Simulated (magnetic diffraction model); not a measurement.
# Solving a magnetic structure from powder neutron data: TiMn3

Space group P6_3/mmc (no. 194), a = 5.4380 Å, c = 4.4510 Å.

| site | atom | x | y | z |
| --- | --- | --- | --- | --- |
| 6h | Mn | 0.8293 | 0.1707 | 3/4 |
| 2d | Ti | 2/3 | 1/3 | 1/4 |

The compound is invented for this exercise: a known structure type with other elements, its cell scaled to their sizes and not relaxed.

Only Mn is taken to order (form factors of Mn2+); orders and moment sizes are assumed, and not adapted to the symmetry. Radiation: neutrons of λ = 1.909 Å, 8° to 90°; isotropic B of 0.41 Å² (Mn) and 0.4 Å² (Ti). The intensities are simulated: I ∝ L Σ (|F_N|² + |F_M⊥|²) for unpolarised neutrons, with F_M = 2.695 fm/μB × Σ f(s) S exp(2πi Q·r) exp(−B s²) at Q = H ± k (one set where k and −k are equivalent), only the part normal to Q counting and L = 1/(sin²θ cos θ). For collinear order S is the moment m, which repeats by lattice and centring translations R with the sign exp(−2πi k·R). Form factors are spin-only for 3d ions and dipole or tabulated for f ions, scattering lengths are Sears's of 1992, and absorption is left out. A label names one of the reflections at its angle. The strongest nuclear line in the range is 100, and lines under 0.2 are left out.

Above the ordering temperature:

```tsv
2θ (°)	index	I
34.32	(1 0 1)	0.3
47.83	(2 0 0)	20.9
50.80	(0 0 2)	25.2
54.59	(2 0 1)	100.0
64.86	(2 1 0)	0.3
72.33	(2 0 2)	21.5
80.29	(3 0 1)	0.5
86.73	(2 1 2)	0.4
89.19	(2 2 0)	33.1
```

Below it (cell unchanged):

```
2θ (°)      I
 23.39    2.5
 34.32   14.1
 41.10    3.1
 47.83   25.2
 50.80   34.6
 54.59  119.6
 56.64    0.7
 64.86    0.9
 67.32    1.7
 70.55    1.2
 72.33   24.2
 74.89    0.4
 80.29    0.5
 84.83    0.7
 86.73    0.9
 89.19   34.5
```

**Question.** Find the propagation vector, then choose among these models:
A. collinear moments along [100], 1.85 μB on Mn; signs + at (0.8293, 0.1707, 3/4), + at (0.3414, 0.1707, 3/4), + at (0.8293, 0.6586, 3/4), + at (0.1707, 0.8293, 1/4), + at (0.6586, 0.8293, 1/4), + at (0.1707, 0.3414, 1/4)
B. collinear moments along [120], 1.85 μB on Mn; signs + at (0.8293, 0.1707, 3/4), − at (0.3414, 0.1707, 3/4), − at (0.8293, 0.6586, 3/4), + at (0.1707, 0.8293, 1/4), − at (0.6586, 0.8293, 1/4), − at (0.1707, 0.3414, 1/4)
C. collinear moments along [100], 1.85 μB on Mn; signs + at (0.8293, 0.1707, 3/4), − at (0.3414, 0.1707, 3/4), − at (0.8293, 0.6586, 3/4), + at (0.1707, 0.8293, 1/4), − at (0.6586, 0.8293, 1/4), − at (0.1707, 0.3414, 1/4)
D. collinear moments along [120], 1.85 μB on Mn; signs + at (0.8293, 0.1707, 3/4), + at (0.3414, 0.1707, 3/4), + at (0.8293, 0.6586, 3/4), + at (0.1707, 0.8293, 1/4), + at (0.6586, 0.8293, 1/4), + at (0.1707, 0.3414, 1/4)

No line moves, and magnetic intensity falls on nuclear lines such as the one at 54.59°; new lines at (1 1 0), (1 0 2) and (1 1 2) have whole indices that obey the lattice centring, at places with no nuclear intensity to speak of, so the magnetic cell equals the chemical primitive cell: k = 0.

Magnetic intensity, observed (below minus above) and for each model:

| 2θ (°) | index | observed | A | B | C | D |
| --- | --- | --- | --- | --- | --- | --- |
| 23.39 | (1 0 0) | 2.5 | 2.5 | 18.6 | 9.1 | 2.5 |
| 34.32 | (1 0 1) | 13.8 | 13.8 | 49.8 | 39.6 | 13.8 |
| 41.10 | (1 1 0) | 3.1 | 3.1 | 7.3 | 15.7 | 3.1 |
| 47.83 | (2 0 0) | 4.3 | 4.3 | 0.6 | 0.4 | 4.3 |
| 50.80 | (0 0 2) | 9.3 | 9.3 | 1.0 | 1.0 | 9.3 |
| 54.59 | (2 0 1) | 19.6 | 19.6 | 2.1 | 2.3 | 19.6 |
| 67.32 | (1 1 2) | 1.7 | 1.7 | 5.6 | 6.8 | 1.7 |
| 70.55 | (2 1 1) | 1.1 | 1.1 | 5.7 | 5.4 | 1.1 |

Models A and D match alike on every line, so these data can't choose among them (such ties are often domains of one structure).

The structure used: k = (0 0 0), collinear moments along [100], 1.85 μB on Mn; signs + at (0.8293, 0.1707, 3/4), + at (0.3414, 0.1707, 3/4), + at (0.8293, 0.6586, 3/4), + at (0.1707, 0.8293, 1/4), + at (0.6586, 0.8293, 1/4), + at (0.1707, 0.3414, 1/4).

[Logs are printed without paths, hosts, clocks, repeated set-up lines and the standing remarks that a program may print on its own settings, such as how far it seeks lower states.]
